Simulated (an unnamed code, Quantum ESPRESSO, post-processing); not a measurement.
# 1T-HfS2, layer by layer, part 4 of 8

Aim: screening, gap and ionisation potential of 1T-HfS2 against the number of layers.

Quantum ESPRESSO 7.5; plane-wave DFT, vdW-DF-cx, GBRV ultrasoft pseudopotentials made under PBE; geometry by the unnamed code with PAW datasets.

So far. Step 3 (Self-consistent run, 1 layer: no field): The run needed 13 iterations to bring the estimated error under 1e-09 Ry; the largest force on any atom, held or free, is 0.24 eV/Å. Step 6 (Electrostatic potential, 1 layer): The slope in the vacuum is 0.100 eV/Å for an applied 0.10 V/Å, as it should be.

### Step 7. Band structure, 1 layer: no field (continued)

Band numbers count within the set of bands kept for display. Electronic bands along the path, in eV, zero at the highest filled level of the SCF mesh; v1 is the highest filled band, c1 the lowest empty one:

```csv
point,v4,v3,v2,v1,c1,c2,c3,c4
Γ,-2.58,-0.85,0.00,0.00,2.03,2.03,2.76,3.82
halfway,-2.34,-2.33,-0.88,-0.49,1.67,3.28,3.61,4.71
M,-2.36,-2.22,-1.24,-1.04,1.29,4.02,4.08,6.19
halfway,-2.34,-2.17,-1.84,-1.32,2.09,3.79,3.86,5.58
K,-3.35,-1.80,-1.80,-1.72,2.74,3.58,3.58,5.86
halfway,-2.65,-2.08,-1.52,-0.53,2.38,2.64,4.03,4.91
Γ,-2.58,-0.85,0.00,0.00,2.03,2.03,2.76,3.82
```

The electronic bands as a text plot (rows in eV, shown from -4.7 to 3.8 only):

```
    3.6 |+        +++++++          +++++++++          ++++      +
    3.3 |      +++++                      ++++            ++
    2.9 | ++++++++                            ++++++        ++++
    2.6 |+   ++                      +++++++++++++++++++++      +
    2.2 | +++                      ++               ++++++++++++
    1.9 |+++ +++++               ++                             +
    1.5 |         +++++++      ++
    1.2 |                ++++++
    0.8 |
    0.5 |
    0.1 |***                                                    *
   -0.2 | *****                                         **  ****
   -0.6 |   **********                            ******  ****
   -0.9 |*** **   *************                 **      **    ***
   -1.3 |                *************      ****      **  **
   -1.7 |      **                **   ******      ****  **
   -2.0 |        *                 ****** **************
   -2.4 |    ************************           **      ******
   -2.7 |****                        *      ****  ******    *****
   -3.1 |    ************************ **  **          ******
   -3.4 |        ***                 *********************
   -3.8 |   *****   ****               ***********        ****
   -4.1 |***            *           ***                       ***
   -4.5 |                ***********
         Γ                   M           K                      Γ
```

Along this path the valence top lies at Γ and the conduction bottom at M.

### Step 8. Polarisability from the dipole between 0 and 0.1 V/A, 1 layer

This step gave:

```
change of slope in the vacuum : 0.09999 eV/Å
polarisability a cell         : 4.368 Å³
sheet polarisability 4πα/A    : 4.754 Å
```

Table of change of the potential energy, second field less first by z:

```csv
z (Å),"change of the potential energy, second field less first (eV)"
0.0,-0.385
0.5,-0.722
1.0,-0.672
1.5,-0.622
2.0,-0.572
2.5,-0.522
3.0,-0.472
3.5,-0.422
4.0,-0.372
4.5,-0.322
5.0,-0.272
5.5,-0.222
6.0,-0.173
6.5,-0.125
7.0,-0.0806
7.5,-0.0435
8.0,-0.0205
8.5,-0.0111
9.0,-0.00718
9.5,-0.00506
10.0,-0.00109
10.5,0.00373
11.0,0.00647
11.5,0.00949
12.0,0.0160
12.5,0.0329
13.0,0.0652
13.5,0.108
14.0,0.155
14.5,0.204
15.0,0.253
15.5,0.303
16.0,0.353
16.5,0.403
17.0,0.453
17.5,0.503
18.0,0.553
18.5,0.603
19.0,0.653
19.5,0.703
20.0,-6.7e-4
```

### Step 9. Geometry from the unnamed code, 2 layers

Level of this step: plane-wave DFT, PBE-D3(BJ), unnamed-code PAW (unnamed code).

System of this step: 1T-HfS2, 2 layers, AA stacking. The cell holds 6 atoms: 4 S and 2 Hf. Its edges and angles: a = 3.640 Å, b = 3.640 Å, c = 26.724 Å, α = 90.0°, β = 90.0°, γ = 120.0°. It derives from HfS2. Vacuum lies along c.

input.yaml reads:

```yaml
crystal:
  lattice:
    - [3.64, 0.0, 0.0]
    - [-1.82, 3.1523324698, 0.0]
    - [0.0, 0.0, 26.7243183815]
  atoms:
    - { symbol: S, position: [0.6666666667, 0.3333333333, 0.3180623685] }
    - { symbol: Hf, position: [0.0, 0.0, 0.3781604249] }
    - { symbol: S, position: [0.3333333333, 0.6666666667, 0.4382584814] }
    - { symbol: S, position: [0.6666666667, 0.3333333333, 0.5617415186] }
    - { symbol: Hf, position: [0.0, 0.0, 0.6218395751] }
    - { symbol: S, position: [0.3333333333, 0.6666666667, 0.6819376315] }
kpoints:
  mp_grid: { grid: [12, 12, 1] }
hamiltonian:
  xc: pbe
  dispersion: d3bj
scf:
  occupations: { method: fermi_dirac, width: 0.05 }
  convergence: { dr2_threshold: 1.0e-08 }
efield:
  axis: 3
  dipole_correction: true
  ramp_position: 0.97
  ramp_width: 0.04
relax:
  f_tol: 0.01
  cell: { fix: [c, alpha, beta] }
output:
  write_potential: true
  write_density: true
  volumetric_format: npy
```

Launch:

```console
> dft run input.yaml --threads 4 --pin off --max-ram 8192MiB --backend cpu --events-out ev --progress --plain --runs-dir out
```

Numbers of over 12 decimals in the logs are rounded to 6 here.

The log of the run:

```text
[...]
Crystal: 6 atoms, lattice volume = 306.648 Å³
Basis set: ecut = 420 eV, 5933 PW (Γ), exchange–correlation on 50×50×360 points (8 copies of the dense FFT grid, shifted against one another)
Bands: 46, of which v1, the nominal top of the filled ones, is band 38 counted from 1 (37 counted from 0)
Symmetry: 6 space group operations
k-points: 19 of 144 (time reversal used)
[...]
SCF iter   1: F=—  HF=-35061.402486 eV  |F-HF|=—  |Δ(HF+E_count)|=         —  Δρ=9.89e-4  dr2=3.56e-3  ethr=1.77e-3  p=0.000 e·Å  D=1.24e-4 V/Å  ΔV_dip=-0.00 eV  dr2_dipole=1.06e-7  V_vac-E_F(+/−)=5.79/5.79 eV  ⟨swp⟩=6.8  Hψ=3385  notcnv=0  defer=1
[...]
SCF iter   9: F=-35061.401996 eV  HF=-35061.401996 eV  |F-HF|=9.97e-10  |Δ(HF+E_count)|=   4.30e-9  Δρ=6.50e-7  dr2=4.95e-9  ethr=1.32e-11  p=0.000 e·Å  D=4.50e-6 V/Å  ΔV_dip=-0.00 eV  dr2_dipole=1.99e-9  V_vac-E_F(+/−)=5.87/5.87 eV  ⟨swp⟩=8.6  Hψ=5714  notcnv=0
SCF 1 converged in 9 iterations: F = -35061.401996 eV  dr2 = 4.95e-9
[...]
relax step   1: F+E_penalty+E_count = -35061.40199624 eV  Δ(F+E_penalty+E_count) = +0.000e0 eV  max|allowed force component| = 1.752e0 eV/Å  Δτ_max = 0.0000 Å  P = -4.103 GPa  Ω = 306.648 Å³  fix = [c, alpha, beta]  reactions: c -6.146 GPa  (9 SCF iters, accepted)
Crystal: 6 atoms, lattice volume = 301.126 Å³
Basis set: ecut = 420 eV, 5813 PW (Γ), exchange–correlation on 50×50×360 points (8 copies of the dense FFT grid, shifted against one another)
[...]
SCF iter   9: F=-35061.922676 eV  HF=-35061.922676 eV  |F-HF|=6.55e-10  |Δ(HF+E_count)|=   1.13e-7  Δρ=8.31e-7  dr2=2.49e-9  ethr=1.76e-12  p=-0.000 e·Å  D=-2.11e-6 V/Å  ΔV_dip=0.00 eV  dr2_dipole=1.59e-12  V_vac-E_F(+/−)=5.72/5.72 eV  ⟨swp⟩=9.8  Hψ=6501  notcnv=0
SCF 2 converged in 9 iterations: F = -35061.922676 eV  dr2 = 2.49e-9
[...]
relax step   2: F+E_penalty+E_count = -35061.92267650 eV  Δ(F+E_penalty+E_count) = -5.207e-1 eV  max|allowed force component| = 5.970e-1 eV/Å  Δτ_max = 0.1949 Å  P = +1.117 GPa  Ω = 301.126 Å³  energy of the carried Pulay correction = +3.062e-4 eV  fix = [c, alpha, beta]  reactions: c +1.246 GPa  (9 SCF iters, accepted)
Crystal: 6 atoms, lattice volume = 302.765 Å³
Basis set: ecut = 420 eV, 5837 PW (Γ), exchange–correlation on 50×50×360 points (8 copies of the dense FFT grid, shifted against one another)
[...]
SCF iter   9: F=-35062.006048 eV  HF=-35062.006048 eV  |F-HF|=2.55e-10  |Δ(HF+E_count)|=   7.21e-8  Δρ=1.47e-6  dr2=8.08e-9  ethr=1.32e-11  p=-0.000 e·Å  D=-9.85e-7 V/Å  ΔV_dip=0.00 eV  dr2_dipole=1.89e-11  V_vac-E_F(+/−)=5.77/5.77 eV  ⟨swp⟩=9.6  Hψ=6369  notcnv=0
SCF 3 converged in 9 iterations: F = -35062.006048 eV  dr2 = 8.08e-9
relax step   3: F+E_penalty+E_count = -35062.00604795 eV  Δ(F+E_penalty+E_count) = -8.337e-2 eV  max|allowed force component| = 8.764e-2 eV/Å  Δτ_max = 0.1919 Å  P = -0.341 GPa  Ω = 302.765 Å³  energy of the carried Pulay correction = +2.147e-4 eV  fix = [c, alpha, beta]  reactions: c -0.536 GPa  (9 SCF iters, accepted)
[...]
relax step   4: F+E_penalty+E_count = -35062.03439451 eV  Δ(F+E_penalty+E_count) = -2.835e-2 eV  max|allowed force component| = 9.960e-2 eV/Å  Δτ_max = 0.1979 Å  P = -0.165 GPa  Ω = 301.371 Å³  energy of the carried Pulay correction = +2.925e-4 eV  fix = [c, alpha, beta]  reactions: c -0.305 GPa  (10 SCF iters, accepted)
[...]
relax step   5: F+E_penalty+E_count = -35062.03594757 eV  Δ(F+E_penalty+E_count) = -1.553e-3 eV  max|allowed force component| = 8.756e-3 eV/Å  Δτ_max = 0.0224 Å  P = -0.004 GPa  Ω = 301.849 Å³  energy of the carried Pulay correction = +2.658e-4 eV  fix = [c, alpha, beta]  reactions: c -0.011 GPa  (8 SCF iters, accepted)
[...]
SCF iter   3: F=-35062.035651 eV  HF=-35062.035651 eV  |F-HF|=6.90e-9  |Δ(HF+E_count)|=   7.28e-9  Δρ=3.36e-6  dr2=9.40e-9  ethr=1.32e-11  p=-0.000 e·Å  D=-9.19e-8 V/Å  ΔV_dip=0.00 eV  dr2_dipole=3.80e-12  V_vac-E_F(+/−)=5.77/5.77 eV  ⟨swp⟩=12.3  Hψ=7073  notcnv=0
SCF 6 converged in 3 iterations: F = -35062.035651 eV  dr2 = 9.40e-9
relax step   6: F+E_penalty+E_count = -35062.03565092 eV  Δ(F+E_penalty+E_count) = +2.966e-4 eV  max|allowed force component| = 8.694e-3 eV/Å  Δτ_max = 0.0000 Å  P = -0.003 GPa  Ω = 301.849 Å³  fix = [c, alpha, beta]  reactions: c -0.009 GPa  stress off target by 2.61e-4 GPa on what of the cell is left free  SCF on the basis re-selected at this cell (its energy is not comparable with the rows above)  (3 SCF iters)
basis re-selected at this cell: Δ(F+E_penalty+E_count) = +2.966e-4 eV, ΔP = +0.001 GPa vs the last step (what re-selecting the basis moved, of the pressure what is left beyond the Pulay correction that the steps carried, after the strain that the cell walked since its last selection, with what the two solves' SCF thresholds leave and, on support functions, any second-order correction that the steps lacked; it is no m [...]
SCF converged after 3 iterations
Free energy (F): -35062.035651 eV
[...]
Internal energy: -35062.035650 eV  (E = F + TS)
E sigma→0 (E₀):  -35062.035650 eV
Entropy (-TS):   -0.000001 eV (-0.000 meV/atom)
Fermi energy:    1.012327 eV
Dipole field:    D = 0.000002 V/Å  (p = 0.000003 e·Å, saw-weighted, corrected)
Work function:   Φ+ = 5.7736 eV   Φ− = 5.7737 eV
[...]
--- Forces (eV/Å), atoms counted from 1 ---
  atom   1  S      0.00000000    -0.00000000     0.00200269
  atom   2  Hf     0.00000000     0.00000000     0.00300287
  atom   3  S      0.00000000     0.00000000    -0.00869408
  atom   4  S      0.00000000    -0.00000000     0.00869110
  atom   5  Hf     0.00000000    -0.00000000    -0.00299873
  atom   6  S      0.00000000     0.00000000    -0.00200591
  max |Σ_I F_I| component: 2.07e-6 eV/Å
--- Stress (GPa, compression-positive) ---
        0.000261       0.000000       0.000000
        0.000000       0.000261      -0.000000
        0.000000      -0.000000      -0.009431
  P = ⅓ Tr σ = -0.0030 GPa (-0.030 kbar)
--- Band table (eV; the first three rows and the last of 19) ---
  k-point 0: bands = [... 34 lower, 0.3860, 0.3860, 0.4727, 0.4727, 2.4881, 2.4881, 2.5157, 2.5157, ... 4 higher]
  k-point 1: bands = [... 34 lower, -0.0428, 0.1755, 0.2002, 0.2771, 2.5073, 2.5410, 2.7424, 2.7711, ... 4 higher]
  k-point 2: bands = [... 34 lower, -0.3033, -0.2170, -0.1000, 0.2298, 2.3438, 2.3653, 3.2746, 3.2855, ... 4 higher]
  k-point 18: bands = [... 34 lower, -1.5683, -1.3719, -1.3719, -1.2393, 3.2197, 3.3284, 3.9392, 3.9392, ... 4 higher]
--- Relaxed structure (5 steps of the walk, 5 accepted, 1 SCFs on fresh bases) ---
[...]
cell:  # Å, volume = 301.8488 Å³
    - [3.611404, -1.0582546008363833e-18, 0]
    - [-1.805702, 3.127568, 0]
    - [0, 0, 26.7243183815]
  atoms:
    - { symbol: S, position: [0.666667, 0.333333, 0.337254] }
    - { symbol: Hf, position: [-3.710960592180185e-18, 0, 0.391819] }
    - { symbol: S, position: [0.333333, 0.666667, 0.446281] }
    - { symbol: S, position: [0.666667, 0.333333, 0.553719] }
    - { symbol: Hf, position: [3.710960701949201e-18, 0, 0.608181] }
    - { symbol: S, position: [0.333333, 0.666667, 0.662746] }
```

Wall time 45 s (4 threads of Intel Xeon at 2.70GHz, shared host); peak memory 0.76 GiB.

Relaxation path:

```csv
step,energy less that of the first step (eV),largest force component (eV/Å),pressure (GPa),volume (Å³)
1,0.0000,1.7521,-4.10,306.65
2,-0.5207,0.5970,1.12,301.13
3,-0.6041,0.0876,-0.34,302.76
4,-0.6324,0.0996,-0.17,301.37
5,-0.6340,0.0088,0.00,301.85
6*,-0.6337,0.0087,0.00,301.85
```

Relaxation steps marked * repeat the geometry before them on a plane-wave basis chosen anew for their cell, so energy and pressure can jump there.

```csv
cell as run,before,after,change
a (Å),3.640,3.611,-0.8 %
b (Å),3.640,3.611,-0.8 %
```

The atoms that moved most (Å, along periodic axes as changes of fractional coordinates times the final cell, across vacuum about the mean position):

```csv
atom,dx,dy,dz,length
S1,0.000,0.000,0.513,0.513
S6,0.000,0.000,-0.513,0.513
Hf5,0.000,0.000,-0.365,0.365
Hf2,0.000,0.000,0.365,0.365
S4,0.000,0.000,-0.214,0.214
S3,0.000,0.000,0.214,0.214
```

The relaxed structure:

```cif
data_structure
_symmetry_space_group_name_H-M 'P 1'
_symmetry_Int_Tables_number 1
_cell_length_a 3.6114
_cell_length_b 3.6114
_cell_length_c 26.7243
_cell_angle_alpha 90.000
_cell_angle_beta 90.000
_cell_angle_gamma 120.000
_cell_volume 301.85
loop_
_atom_site_label
_atom_site_type_symbol
_atom_site_fract_x
_atom_site_fract_y
_atom_site_fract_z
_atom_site_occupancy
S1 S 0.66667 0.33333 0.33725 1
Hf2 Hf 0.00000 0.00000 0.39182 1
S3 S 0.33333 0.66667 0.44628 1
S4 S 0.66667 0.33333 0.55372 1
Hf5 Hf 0.00000 0.00000 0.60818 1
S6 S 0.33333 0.66667 0.66275 1
```

Numbers from this step:

* free energy: -35062.0357 eV
* Fermi energy: 1.012 eV
* gap by band count: 1.125 eV
* dipole along the normal: 3.41e-6 e·Å
* vacuum level at the upper face over a Fermi level inside the gap: 5.774 eV
* vacuum level at the lower face over a Fermi level inside the gap: 5.774 eV

### Step 10. Self-consistent run, 2 layers: no field

Level of this step: plane-wave DFT, vdW-DF-cx, GBRV ultrasoft pseudopotentials made under PBE (Quantum ESPRESSO 7.5). input_dft overrides the functional of the files.

n2.f0.in reads:

```
&control
  prefix = 'n2.f0'
  outdir = './out'
  pseudo_dir = './pseudo'
  calculation = 'scf'
  tprnfor = .true.
  tefield = .true.
  dipfield = .true.
/
&system
  ibrav = 0
  nat = 6
  ntyp = 2
  ecutwfc = 40
  ecutrho = 200
  input_dft = 'vdw-df-cx'
  occupations = 'smearing'
  smearing = 'fd'
  degauss = 0.004
  edir = 3
  emaxpos = 0.97
  eopreg = 0.04
  eamp = 0.0
  nbnd = 28
/
&electrons
  conv_thr = 1e-09
  mixing_beta = 0.4
  electron_maxstep = 120
  mixing_mode = 'plain'
/
ATOMIC_SPECIES
  S   32.0600  s_pbe_v1.4.uspp.F.UPF
  Hf  178.4900  hf_pbe_v1.uspp.F.UPF
CELL_PARAMETERS angstrom
  3.61140426985829 -0.00000000000000 0.00000000000000
  -1.80570213492914 3.12756784103287 0.00000000000000
  0.00000000000000 0.00000000000000 26.72431838150000
ATOMIC_POSITIONS crystal
  S   0.666666666667 0.333333333333 0.337253836045
  Hf  -0.000000000000 -0.000000000000 0.391818582319
  S   0.333333333333 0.666666666667 0.446280797421
  S   0.666666666667 0.333333333333 0.553719202127
  Hf  0.000000000000 0.000000000000 0.608181417277
  S   0.333333333333 0.666666666667 0.662746164811
K_POINTS automatic
  12 12 1 0 0 0
```

Launch:

```console
> OMP_NUM_THREADS=1 mpirun -n 4 pw.x -nk 4 -in n2.f0.in > n2.f0.out
```

The log of the run:

```text
[banner, memory and clock lines left out]
Program PWSCF v.7.5 starts
[...]
number of electrons       =        48.00
     number of Kohn-Sham states=           28
     kinetic-energy cutoff     =      40.0000  Ry
     charge density cutoff     =     200.0000  Ry
[...]
number of k points=    74  Fermi-Dirac smearing, width (Ry)=  0.0040
[...]
Dense  grid:    97547 G-vectors     FFT dimensions: (  32,  32, 240)
[...]
negative rho (up, down):  2.279E-01 0.000E+00
[...]
Starting wfcs are   42 randomized atomic wfcs
[...]
negative rho (up, down):  2.225E-01 0.000E+00
[...]
estimated scf accuracy    <       2.08160928 Ry
[...]
negative rho (up, down):  2.231E-01 0.000E+00
[...]
estimated scf accuracy    <       0.39297067 Ry
[...]
negative rho (up, down):  2.254E-01 0.000E+00
[...]
estimated scf accuracy    <       0.04144968 Ry
[...]
negative rho (up, down):  2.276E-01 0.000E+00
[...]
estimated scf accuracy    <       0.01453680 Ry
[...]
negative rho (up, down):  2.277E-01 0.000E+00
[...]
estimated scf accuracy    <       0.00779750 Ry
[...]
negative rho (up, down):  2.281E-01 0.000E+00
[...]
estimated scf accuracy    <       0.00054890 Ry
[...]
negative rho (up, down):  2.284E-01 0.000E+00
[...]
estimated scf accuracy    <       0.00112914 Ry
[...]
negative rho (up, down):  2.284E-01 0.000E+00
[...]
estimated scf accuracy    <       0.00004822 Ry
[...]
negative rho (up, down):  2.284E-01 0.000E+00
[...]
estimated scf accuracy    <       0.00000502 Ry
[...]
negative rho (up, down):  2.284E-01 0.000E+00
[...]
estimated scf accuracy    <       0.00000315 Ry
[...]
negative rho (up, down):  2.284E-01 0.000E+00
[...]
estimated scf accuracy    <       0.00000048 Ry
[...]
negative rho (up, down):  2.284E-01 0.000E+00
[...]
estimated scf accuracy    <       0.00000041 Ry
[...]
negative rho (up, down):  2.284E-01 0.000E+00
[...]
Total length         48.4816 bohr
[...]
estimated scf accuracy    <       0.00000013 Ry
[...]
negative rho (up, down):  2.284E-01 0.000E+00
[...]
Computed dipole along edir(3) :
        Dipole               -0.0001 Ry au,         -0.0002 Debye
        Dipole field         -0.0000 Ry au,
        Potential amp.        0.0000 Ry
        Total length         48.4816 bohr
[...]
the Fermi energy is     0.1242 ev
!    total energy              =    -412.74301595 Ry
     estimated scf accuracy    <          7.7E-10 Ry
     smearing contrib. (-TS)   =      -0.00000024 Ry
     internal energy E=F+TS    =    -412.74301572 Ry
[...]
one-electron contribution =   -2240.73899416 Ry
     hartree contribution      =    1122.77746318 Ry
     xc contribution           =    -183.01856320 Ry
     ewald contribution        =     888.23707846 Ry
     electric field correction =       0.00000000 Ry
     convergence has been achieved in  14 iterations
     negative rho (up, down):  2.284E-01 0.000E+00
[...]
Total force =     0.012139     Total SCF correction =     0.000094
[...]
```

This step gave:

```
free energy                          : -5615.6548 eV
Fermi energy                         : 0.1242 eV
dipole along the normal              : -4.16e-5 e·Å
valence top, on the run's zero       : -0.4014 eV
conduction bottom, on the run's zero : 0.6999 eV
gap by band count                    : 1.101 eV
```

### Step 11. Potential by pp.x, 2 layers

n2.f0.pot.in reads:

```
&inputpp
  prefix = 'n2.f0'
  outdir = './out'
  filplot = 'n2.f0.pot.dat'
  plot_num = 11
/
```

Launch:

```console
> OMP_NUM_THREADS=1 mpirun -n 4 pp.x -in n2.f0.pot.in > n2.f0.pot.out
```

Numbers from this step:

| Property | Result |
| --- | --- |
| slope of the potential above | 5.08e-5 eV/Å |
| upper vacuum line continued to the top atoms, over the valence top | 6.442 eV |
| slope of the potential below | -4.25e-5 eV/Å |
| lower vacuum line continued to the bottom atoms, over the valence top | 6.441 eV |
| vacuum level at the upper face over the valence top of the mesh | 6.442 eV |
| vacuum level at the lower face over the valence top of the mesh | 6.441 eV |

(Part 4 of 8 ends here.)

[Logs are printed without paths, hosts, clocks, repeated set-up lines and the standing remarks that a program may print on its own settings, such as how far it seeks lower states.]

[Hosts, paths, dates, database ids (printed as entryN), source tags and the programs' standing remarks are cut or masked in the printed files.]

[Maps of the electrostatic potential energy from the unnamed code leave out the sawtooth potential of an applied field or a dipole correction, so their vacuum need not be flat; planar profiles and work functions include it.]
